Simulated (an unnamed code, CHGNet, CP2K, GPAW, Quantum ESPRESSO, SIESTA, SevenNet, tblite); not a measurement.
**Random cubic perovskite-type alloy of BaTiO3 and PbTiO3 (40 atoms): forces by two methods**

Cubic perovskite-type BaTiO3, 2 x 2 x 2 conventional cells, 4 of 8 Ba sites given to Pb at random (x = 0.500), lattice by Vegard's rule (cell 3.985, 3.985, 3.985, 90, 90, 90); not relaxed, displaced by a Gaussian of 0.02 Å. Then every atom was moved at random, 0.03 Å r.m.s. a Cartesian component.

Two calculations on one geometry. First: Kohn-Sham DFT, PBE, SSSP efficiency 1.3.0 pseudopotentials, plane waves; sssp-1.3.0-efficiency; 60/480 Ry; levels smeared at 580 K (Quantum ESPRESSO 7.5; Γ point). Second: Kohn-Sham DFT, PBE, PAW, plane waves (unnamed code; cutoff 420 eV, Γ point, fermi-dirac smearing of 0.05 eV; PAW set soft_2).

Cell vectors (Å):

```
7.970 0.000 0.000
0.000 7.970 0.000
0.000 0.000 7.970
```

Atom, position (Å) and force of the first calculation (eV/Å):

```
1 Pb 7.925 7.953 0.044 0.073 -0.202 -0.106
2 Ti 2.097 1.992 1.998 -0.192 -1.765 -0.034
3 O 2.041 2.022 7.907 -0.565 -0.134 0.666
4 O 0.017 1.936 2.038 -1.178 0.530 -0.067
5 O 2.028 0.043 2.047 -0.256 -0.177 -0.246
6 Pb 7.914 7.904 4.056 0.448 0.569 -0.239
7 Ti 1.958 1.984 5.974 0.893 -0.230 0.003
8 O 2.018 1.925 4.009 -0.323 0.486 -0.601
9 O 7.941 1.950 5.931 -0.312 -0.068 0.037
10 O 2.013 7.884 5.978 -0.455 -0.176 -0.075
11 Ba 0.004 4.003 7.967 -0.129 -0.220 -0.024
12 Ti 1.965 5.934 1.967 -0.395 0.355 -0.098
13 O 2.007 5.991 7.937 0.339 -0.238 1.101
14 O 7.940 5.974 1.973 0.650 0.130 0.120
15 O 2.022 4.010 1.999 -0.480 0.204 0.080
16 Pb 7.938 4.001 3.978 0.264 -0.554 0.043
17 Ti 1.896 5.945 5.941 -0.065 1.247 -0.362
18 O 2.062 5.910 3.975 -0.222 0.172 -0.324
19 O 7.931 5.960 5.993 0.768 -0.245 -0.168
20 O 1.912 3.947 5.942 0.065 0.122 0.035
21 Pb 3.995 7.936 0.013 -0.230 -0.312 -0.439
22 Ti 6.058 1.928 1.928 1.928 -1.124 -0.184
23 O 6.052 2.018 0.009 -0.530 0.060 0.679
24 O 3.948 1.975 1.949 0.113 0.249 0.214
25 O 6.013 7.957 1.982 -0.486 0.772 0.003
26 Ba 4.004 0.006 3.984 -0.390 -0.129 0.261
27 Ti 6.021 1.969 5.966 0.272 -0.443 -1.178
28 O 5.976 1.975 4.038 -0.256 0.348 -0.152
29 O 3.918 1.938 5.922 0.479 -0.073 0.309
30 O 6.060 7.933 6.051 -0.370 0.578 0.152
31 Ba 3.952 3.970 7.944 0.356 0.228 -0.336
32 Ti 5.972 5.903 2.043 -0.370 -0.756 -1.278
33 O 6.013 5.966 7.941 0.130 0.419 0.743
34 O 3.995 5.947 2.017 0.420 0.407 -0.216
35 O 5.955 3.962 1.939 -0.093 0.626 0.545
36 Ba 3.953 3.977 3.954 0.165 -0.272 0.558
37 Ti 5.968 5.945 5.930 -1.428 -0.190 0.931
38 O 6.039 6.024 4.000 0.156 0.035 -0.489
39 O 3.962 5.967 5.951 0.964 -0.128 0.136
40 O 5.931 3.976 6.026 0.240 -0.101 -0.004
```

**Question.** What forces does the second calculation give?

Atom and force (eV/Å):

```
1 0.062 -0.204 -0.104
2 -0.185 -1.756 -0.029
3 -0.555 -0.110 0.669
4 -1.179 0.534 -0.072
5 -0.241 -0.179 -0.235
6 0.435 0.565 -0.231
7 0.899 -0.219 0.003
8 -0.302 0.481 -0.606
9 -0.312 -0.066 0.037
10 -0.445 -0.174 -0.084
11 -0.139 -0.207 -0.029
12 -0.390 0.346 -0.101
13 0.342 -0.253 1.102
14 0.653 0.122 0.110
15 -0.464 0.206 0.077
16 0.262 -0.551 0.045
17 -0.058 1.238 -0.360
18 -0.196 0.159 -0.323
19 0.769 -0.253 -0.160
20 0.066 0.119 0.044
21 -0.231 -0.315 -0.438
22 1.922 -1.114 -0.185
23 -0.522 0.075 0.681
24 0.119 0.256 0.219
25 -0.490 0.769 0.006
26 -0.401 -0.116 0.262
27 0.263 -0.436 -1.178
28 -0.272 0.346 -0.153
29 0.482 -0.074 0.290
30 -0.368 0.579 0.151
31 0.347 0.223 -0.335
32 -0.378 -0.765 -1.274
33 0.136 0.404 0.744
34 0.417 0.398 -0.203
35 -0.098 0.626 0.533
36 0.142 -0.261 0.548
37 -1.438 -0.199 0.928
38 0.152 0.042 -0.492
39 0.964 -0.137 0.130
40 0.231 -0.101 0.011
```

The two sets differ by 8.53 meV/Å r.m.s., 1.6 % of the r.m.s. force of the unnamed-code run. The electronic-structure runs sample only Γ, in a cell whose shortest periodic width is 8 Å.

Run times and hardware (SCF, PBE, BaTi2PbO6, 40 atoms, k-mesh 1×1×1), on shared hosts:

| program | cutoff | hardware | wall time |
| --- | --- | --- | --- |
| unnamed code | 420 eV | 8 threads of Arm Neoverse V2 | 2.6 s |

[Logs are printed without paths, hosts, clocks, repeated set-up lines and the standing remarks that a program may print on its own settings, such as how far it seeks lower states.]

[Hosts, paths, dates, database ids (printed as entryN), source tags and the programs' standing remarks are cut or masked in the printed files.]
